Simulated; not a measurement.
# Gaps and decay in AlN/GaN stacks, part 4 of 5

Wanted: band edges and complex bands along the stacking of AlN/GaN. The crystals are AlN zinc blende(111) and GaN zinc blende(111), on a common net of side 3.164 Å (+1.7 % and -1.7 % against typed lattice constants near PBE's). Layer spacings come from each crystal relaxed along the normal on that net, and the joins take bond lengths estimated from both crystals. The stacks are then relaxed. The first steps treat the bulk crystals alone.

PBE DFT, plane waves, PAW files (the session's first sound run).

So far, gap on path (eV): step 3 (the bulk crystal and its band edges, strain 0.0169, crystal AlN zinc blende(111)) 3.18; step 5 (the bulk crystal and its band edges, strain -0.0166, crystal GaN zinc …) 1.64; step 7 (band edges of the superlattice, atomic layers of each crystal 2×4, k-mesh …) 2.17.

**10. Band edges of the superlattice, atomic layers of each crystal 8×8, k-mesh 12×12×2**

Another period, with its own band edges.

input.yaml

```yaml
crystal:
  lattice:
    - [3.164, 0.0, 0.0]
    - [-1.582, 2.7401043776, 0.0]
    - [-1.582, 0.9133681259, 20.689943292]
  atoms:
    - { symbol: "N", position: [0.0004148781, -0.0004148781, 0.0012502762] }
    - { symbol: Al, position: [0.3434836011, 0.6565163989, 0.0304563997] }
    - { symbol: "N", position: [0.3742463954, 0.6257536046, 0.122742272] }
    - { symbol: Al, position: [0.7175799195, 0.2824200805, 0.1527427311] }
    - { symbol: "N", position: [0.748325705, 0.251674295, 0.2449770872] }
    - { symbol: Al, position: [0.0916593797, -0.0916593797, 0.2749780149] }
    - { symbol: "N", position: [0.1224160355, -0.1224160355, 0.367244995] }
    - { symbol: Al, position: [0.4656830822, 0.5343169178, 0.3970461522] }
    - { symbol: "N", position: [0.4962524587, 0.5037475413, 0.4887521308] }
    - { symbol: Ga, position: [0.8406779068, 0.1593220932, 0.5220284694] }
    - { symbol: "N", position: [0.8723521334, 0.1276478666, 0.6170535649] }
    - { symbol: Ga, position: [0.2165871477, -0.2165871477, 0.6497586802] }
    - { symbol: "N", position: [0.2482912507, -0.2482912507, 0.7448734818] }
    - { symbol: Ga, position: [0.5925308862, 0.4074691138, 0.7775924581] }
    - { symbol: "N", position: [0.6242147109, 0.3757852891, 0.8726468965] }
    - { symbol: Ga, position: [0.9685247383, 0.0314752617, 0.9055770771] }
kpoints:
  mp_grid: { grid: [12, 12, 2] }
  band_path: { path: [VBM, CBM], npoints: 24 }
scf:
  occupations: { method: fixed }
  max_iter: 120
hamiltonian:
  xc: pbe
output:
  eigenvalues: true
  write_potential: true
  write_density: true
  volumetric_format: npy
```

Launch:

```sh
$ dft run input.yaml --threads 4 --pin off --max-ram 10240MiB --backend cpu --events-out ev --progress --plain --runs-dir out
```

Numbers of over 12 decimals in the logs are rounded to 6 here.

The program printed:

```text
Warning: the atoms were moved onto the symmetric positions of the space group found under crystal.symmetry.tolerance 1.0e-5 (fractional; no operation is sought that the atoms, as they stand in a round, miss by more than twice it, and no atom is moved by as much as it), and the run uses the moved positions. Before a round's move an operation carried an atom to 1.79e-5 Å from where it should land, the largest such dist [...]
[...]
Crystal: 16 atoms, lattice volume = 179.375 Å³
Basis set: ecut = 420 eV, 3459 PW (Γ)
Bands: 68, of which v1, the nominal top of the filled ones, is band 52 counted from 1 (51 counted from 0)
Symmetry: 2 space group operations
k-points: 86 of 288 (time reversal used)
[...]
SCF iter   1: F=—  HF=-20368.355251 eV  |F-HF|=—  |Δ(HF+E_count)|=         —  Δρ=1.08e-3  dr2=1.65e-2  ethr=1.77e-3  ⟨swp⟩=4.9  Hψ=19669  notcnv=0  defer=1154
[...]
SCF iter   7: F=-20368.352821 eV  HF=-20368.352821 eV  |F-HF|=7.01e-8  |Δ(HF+E_count)|=   3.15e-7  Δρ=7.39e-6  dr2=8.32e-8  ethr=9.62e-11  ⟨swp⟩=15.1  Hψ=31146  notcnv=0
SCF 1 converged in 7 iterations: F = -20368.352821 eV  dr2 = 8.32e-8
[...]
SCF converged after 7 iterations
Free energy (F): -20368.352821 eV
[...]
Internal energy: -20368.352821 eV  (E = F + TS)
E sigma→0 (E₀):  -20368.352821 eV
Fermi energy:    8.427351 eV
[...]
--- Band table (eV; the first three rows and the last of 86) ---
  k-point 0: bands = [... 48 lower, 8.1981, 8.1981, 8.4274, 8.4274, 10.5804, 11.6863, 11.9742, 12.9125, ... 12 higher]
  k-point 1: bands = [... 48 lower, 8.1986, 8.1986, 8.4268, 8.4268, 10.7144, 11.3618, 12.4701, 12.5038, ... 12 higher]
  k-point 2: bands = [... 48 lower, 7.9917, 8.0694, 8.1160, 8.3585, 11.0912, 12.0116, 12.3263, 13.2270, ... 12 higher]
  k-point 85: bands = [... 48 lower, 7.0621, 7.1825, 7.2136, 7.3979, 11.3110, 11.8093, 12.8653, 12.9690, ... 12 higher]
```

Run time: 66 s. Hardware: 4 threads of Intel Xeon Platinum 8488C (Sapphire Rapids), shared host; peak memory 1 GiB; 4.3 min of CPU time.

Numbers from this step:

| Quantity | Value |
| --- | --- |
| gap on the k-mesh | 2.153 eV |
| gap on path | 2.153 eV, by band count; negative where bands overlap |
| edge places on path | 0, 0.001384 1/A along the path |

The electronic bands at the labelled points (eV, zero at the Fermi level (highest filled level under fixed occupations); v1 is the highest filled band, c1 the lowest empty one):

```csv
point,v4,v3,v2,v1,c1,c2,c3,c4
VBM,-0.23,-0.23,0.00,0.00,2.15,3.26,3.55,4.49
halfway,-0.23,-0.23,0.00,0.00,2.15,3.26,3.55,4.49
CBM,-0.23,-0.23,0.00,0.00,2.15,3.26,3.55,4.49
```

The searched edges give 2.15 eV, as on the mesh.

**11. Minibands and complex bands along the stacking, atomic layers of each crystal 8×8, k-mesh 12×12×2**

This step: PBE DFT, plane waves, PAW files; complex bands by layer matching along the plane's normal.

The whole cell is now the period, so open channels are minibands and Im kz is the decay through the stack.

input.yaml: that of step 10 with these lines changed.

```diff
@@ -24,3 +24,2 @@
   mp_grid: { grid: [12, 12, 2] }
-  band_path: { path: [VBM, CBM], npoints: 24 }
 scf:
@@ -32,4 +31,6 @@
   eigenvalues: true
-  write_potential: true
-  write_density: true
-  volumetric_format: npy
+  transmission:
+    leads: [[0, 0]]
+    kpoints: [[0.0, 0.0], [0.5, 0.0]]
+    e_range: [-1.5, 3.65]
+    de: 0.07
```

The program printed:

```text
[...]
Crystal: 16 atoms, lattice volume = 179.375 Å³
Basis set: ecut = 420 eV, 3459 PW (Γ)
Bands: 68, of which v1, the nominal top of the filled ones, is band 52 counted from 1 (51 counted from 0)
Symmetry: 2 space group operations
k-points: 86 of 288 (time reversal used)
[...]
SCF iter   1: F=—  HF=-20368.355251 eV  |F-HF|=—  |Δ(HF+E_count)|=         —  Δρ=1.08e-3  dr2=1.65e-2  ethr=1.77e-3  ⟨swp⟩=4.9  Hψ=19669  notcnv=0  defer=1154
[...]
SCF iter   7: F=-20368.352821 eV  HF=-20368.352821 eV  |F-HF|=7.01e-8  |Δ(HF+E_count)|=   3.15e-7  Δρ=7.39e-6  dr2=8.32e-8  ethr=9.62e-11  ⟨swp⟩=15.1  Hψ=31146  notcnv=0
SCF 1 converged in 7 iterations: F = -20368.352821 eV  dr2 = 8.32e-8
[...]
transmission: 26 of 52 steps passed
transmission: 52 of 52 steps passed
SCF converged after 7 iterations
Free energy (F): -20368.352821 eV
[...]
Internal energy: -20368.352821 eV  (E = F + TS)
E sigma→0 (E₀):  -20368.352821 eV
Fermi energy:    8.427351 eV
[...]
--- Band table (eV; the first three rows and the last of 86) ---
  k-point 0: bands = [... 48 lower, 8.1981, 8.1981, 8.4274, 8.4274, 10.5804, 11.6863, 11.9742, 12.9125, ... 12 higher]
  k-point 1: bands = [... 48 lower, 8.1986, 8.1986, 8.4268, 8.4268, 10.7144, 11.3618, 12.4701, 12.5038, ... 12 higher]
  k-point 2: bands = [... 48 lower, 7.9917, 8.0694, 8.1160, 8.3585, 11.0912, 12.0116, 12.3263, 13.2270, ... 12 higher]
  k-point 85: bands = [... 48 lower, 7.0621, 7.1825, 7.2136, 7.3979, 11.3110, 11.8093, 12.8653, 12.9690, ... 12 higher]
--- Transmission ---
  basis      : 73 plane waves across, 26 finite elements along
  points     : 2, as listed
[...]
crystal 0  : N8Al4Ga4, at the sites [0, 0], period 20.6899 Å: whole cells are its period
[...]
channels       : 0.000000e0 a spin
[...]
slowest decay  : 0.1842 /Å at (0.0000, 0.0000)
```

Run time: 33 s. Hardware: 4 threads; peak memory 1 GiB; 2.1 min of CPU time.

This step gave:

| Property | Result |
| --- | --- |
| decay constant at the filling level, zone centre | 0.1842 Å⁻¹ |
| decay constant at the filling level, slowest listed point | 0.1842 Å⁻¹ |

Lower lead, k parallel (0, 0); values up to 0.871 1/Å, a degenerate pair printed once or twice; energies at which all values exceed this have no row. The Im kz of the slowest decaying states by energy, zero at the highest filled level on the SCF mesh:

```csv
energy (eV),decay 1 (Å⁻¹),decay 2 (Å⁻¹),decay 3 (Å⁻¹)
-1.5000,0.570,0.570,-
-1.2200,0.260,0.260,-
-1.0100,0.0175,0.178,0.178
-0.7300,0.0465,0.104,-
-0.5200,0.196,0.196,-
-0.2400,0.0660,0.213,0.213
-0.0300,0.117,0.328,0.328
0.2500,0.153,0.537,-
0.5300,0.173,0.637,-
0.7400,0.181,0.688,-
1.0200,0.185,0.738,-
1.2300,0.182,0.768,-
1.5100,0.169,0.799,-
1.7200,0.150,0.818,-
2.0000,0.101,0.837,-
2.2800,0.853,-,-
2.4900,0.077,0.862,-
2.7700,0.0665,0.871,-
2.9800,-,-,-
3.2600,0.00481,-,-
3.4700,0.0295,-,-
```

Lower lead, k parallel (0.5, 0); values up to 0.871 1/Å, a degenerate pair printed once or twice; energies at which all values exceed this have no row. Im kz of the slowest decaying states against energy, zero at the highest filled level on the SCF mesh:

```csv
energy (eV),decay 1 (Å⁻¹),decay 2 (Å⁻¹),decay 3 (Å⁻¹),decay 4 (Å⁻¹)
-1.5000,0.304,-,-,-
-1.2200,0.326,-,-,-
-1.0100,0.053,0.0909,0.339,-
-0.7300,0.186,0.312,0.351,-
-0.5200,0.229,0.358,0.389,-
-0.2400,0.270,0.363,0.461,-
-0.0300,0.293,0.365,0.502,-
0.2500,0.319,0.365,0.547,-
0.5300,0.338,0.361,0.582,-
0.7400,0.350,0.355,0.604,-
1.0200,0.346,0.361,0.629,-
1.2300,0.335,0.368,0.644,-
1.5100,0.318,0.374,0.661,-
1.7200,0.301,0.377,0.672,-
2.0000,0.272,0.378,0.684,-
2.2800,0.233,0.376,0.693,-
2.4900,0.192,0.373,0.698,0.863
2.7700,0.0838,0.366,0.704,0.828
2.9800,0.0780,0.359,0.706,0.802
3.2600,0.0673,0.347,0.708,0.767
3.4700,0.336,0.709,0.741,-
```

At the listed wavevectors the last open channel is at -0.38 eV and the next at +2.21 eV on the grid, wider than the gap, since narrow bands can fall between grid energies. At +1.09 eV, the grid energy nearest the filling level (the middle of the gap on the SCF mesh), the slowest state at the listed wavevectors decays with κ = 0.184 Å⁻¹, its amplitude falling by e over 5.4 Å.

**12. Relaxation, stack AlN 4 / GaN 2, atomic layers of each crystal 4×2**

This step: PBE DFT, plane waves, PAW files.

System of this step: AlN (4) / GaN (2). The cell holds 6 atoms: 3 N, 2 Al and 1 Ga. Cell: a = 3.164 Å, b = 3.164 Å, c = 7.701 Å, α = 90.0°, β = 90.0°, γ = 120.0°. Regions: 0: AlN, 4 atoms (2 N and 2 Al); 1: GaN, 2 atoms (1 N and 1 Ga). The structure's axis is c.

The stack is relaxed at a fixed cell, since the spacings at the joins were only estimated. The total length stays as laid.

input.yaml

```yaml
crystal:
  lattice:
    - [3.164, 0.0, 0.0]
    - [-1.582, 2.7401043776, 0.0]
    - [0.0, 0.0, 7.7006169447]
  atoms:
    - { symbol: "N", position: [0.0, 0.0, 0.0] }
    - { symbol: Al, position: [0.3333333333, 0.6666666667, 0.0802889299] }
    - { symbol: "N", position: [0.3333333333, 0.6666666667, 0.3283024126] }
    - { symbol: Al, position: [0.6666666667, 0.3333333333, 0.4085913425] }
    - { symbol: "N", position: [0.6666666667, 0.3333333333, 0.6595453969] }
    - { symbol: Ga, position: [0.0, 0.0, 0.7477473484] }
kpoints:
  mp_grid: { grid: [12, 12, 4] }
scf:
  occupations: { method: fixed }
  max_iter: 120
hamiltonian:
  xc: pbe
output:
  eigenvalues: false
  forces: true
relax:
  f_tol: 0.02
  max_steps: 40
```

The program printed:

```text
[...]
Crystal: 6 atoms, lattice volume = 66.762 Å³
Basis set: ecut = 420 eV, 1261 PW (Γ), exchange–correlation on 48×48×108 points (8 copies of the dense FFT grid, shifted against one another)
Bands: 23, of which v1, the nominal top of the filled ones, is band 17 counted from 1 (16 counted from 0)
Symmetry: 6 space group operations
[...]
k-points: 69 of 576 (time reversal used)
[...]
F+E_penalty+E_count = -6016.28976389 eV   max|allowed force component| = 5.567e-3 eV/Å
  atoms:
    - { symbol: N, position: [5.172724339181578e-19, 0, 0.00287152] }
    - { symbol: Al, position: [0.333333, 0.666667, 0.081289] }
    - { symbol: N, position: [0.333333, 0.666667, 0.329409] }
    - { symbol: Al, position: [0.666667, 0.333333, 0.409273] }
    - { symbol: N, position: [0.666667, 0.333333, 0.655845] }
    - { symbol: Ga, position: [-3.5299380362536745e-19, 0, 0.745788] }
[...]
[key lines of the parts left out:]
SCF converged after 4 iterations
Free energy (F): -6016.289764 eV
Fermi energy:    7.731958 eV
```

Wall time 6.6 s (4 threads); peak memory 0.49 GiB.

Step by step:

```csv
step,energy less that of the first step (eV),largest force component (eV/Å)
1,0.0000,0.6017
2,-0.0142,0.2841
3,-0.0185,0.0264
4,-0.0185,0.0056
```

The run keeps the 6 symmetry operations that it works with, so distortions that break them were not tested.

The atoms that moved most (Å):

```csv
atom,dx,dy,dz,length
N5,0.000,0.000,-0.028,0.028
N1,0.000,0.000,0.022,0.022
Ga6,0.000,0.000,-0.015,0.015
N3,0.000,0.000,0.009,0.009
Al2,0.000,0.000,0.008,0.008
Al4,0.000,0.000,0.005,0.005
```

The relaxed structure:

```xyz
6
Lattice="3.1640 0.0000 0.0000 -1.5820 2.7401 0.0000 0.0000 0.0000 7.7006" Properties=species:S:1:pos:R:3 pbc="T T T"
N     0.0000    0.0000    0.0221
Al    0.0000    1.8267    0.6260
N     0.0000    1.8267    2.5367
Al    1.5820    0.9134    3.1517
N     1.5820    0.9134    5.0504
Ga    0.0000    0.0000    5.7430
```

The largest force component on a free atom ends at 0.0056 eV/Å.

**13. Band edges of the superlattice, atomic layers of each crystal 4×2, k-mesh 12×12×4**

Another period, with its own band edges.

input.yaml

```yaml
crystal:
  lattice:
    - [3.164, 0.0, 0.0]
    - [-1.582, 2.7401043776, 0.0]
    - [0.0, 0.0, 7.7006169447]
  atoms:
    - { symbol: "N", position: [0.0, 0.0, 0.0028715165] }
    - { symbol: Al, position: [0.3333333333, 0.6666666667, 0.0812885706] }
    - { symbol: "N", position: [0.3333333333, 0.6666666667, 0.3294090499] }
    - { symbol: Al, position: [0.6666666667, 0.3333333333, 0.4092731668] }
    - { symbol: "N", position: [0.6666666667, 0.3333333333, 0.6558453404] }
    - { symbol: Ga, position: [0.0, 0.0, 0.7457877861] }
kpoints:
  mp_grid: { grid: [12, 12, 4] }
  band_path: { path: [VBM, CBM], npoints: 24 }
scf:
  occupations: { method: fixed }
  max_iter: 120
hamiltonian:
  xc: pbe
output:
  eigenvalues: true
  write_potential: true
  write_density: true
  volumetric_format: npy
```

The program printed:

```text
[...]
Crystal: 6 atoms, lattice volume = 66.762 Å³
Basis set: ecut = 420 eV, 1261 PW (Γ)
Bands: 23, of which v1, the nominal top of the filled ones, is band 17 counted from 1 (16 counted from 0)
Symmetry: 6 space group operations
[...]
k-points: 69 of 576 (time reversal used)
[...]
--- Band table (eV; the first three rows and the last of 69) ---
  k-point 0: bands = [... 13 lower, 6.9964, 7.5490, 7.7320, 7.7320, 10.5053, 13.1263, 13.7283, 16.7552, ... 2 higher]
  k-point 1: bands = [... 13 lower, 7.0366, 7.0366, 7.7146, 7.7146, 11.0206, 12.8221, 13.7680, 16.6899, ... 2 higher]
  k-point 2: bands = [... 13 lower, 7.0724, 7.0724, 7.6966, 7.6966, 11.7068, 12.3005, 13.7919, 16.6445, ... 2 higher]
  k-point 68: bands = [... 13 lower, 4.6051, 5.6465, 5.6610, 5.7569, 13.7040, 13.9989, 14.0593, 15.4141, ... 2 higher]
[key lines of the parts left out:]
SCF converged after 7 iterations
Free energy (F): -6016.289816 eV
Fermi energy:    7.731966 eV
```

Elapsed: 6.1 s, on 4 threads; peak memory 0.46 GiB.

The searched edges give 2.77 eV, as on the mesh.

Between step 7 and this run (AlN (4) / GaN (2) and atomic layers of each crystal 4×2) the value for the gap on path moves from 2.17 eV to 2.77 eV.

(Continued in part 5 of 5.)

[Logs are printed without paths, hosts, clocks, repeated set-up lines and the standing remarks that a program may print on its own settings, such as how far it seeks lower states.]

[Hosts, paths, dates, database ids (printed as entryN), source tags and the programs' standing remarks are cut or masked in the printed files.]
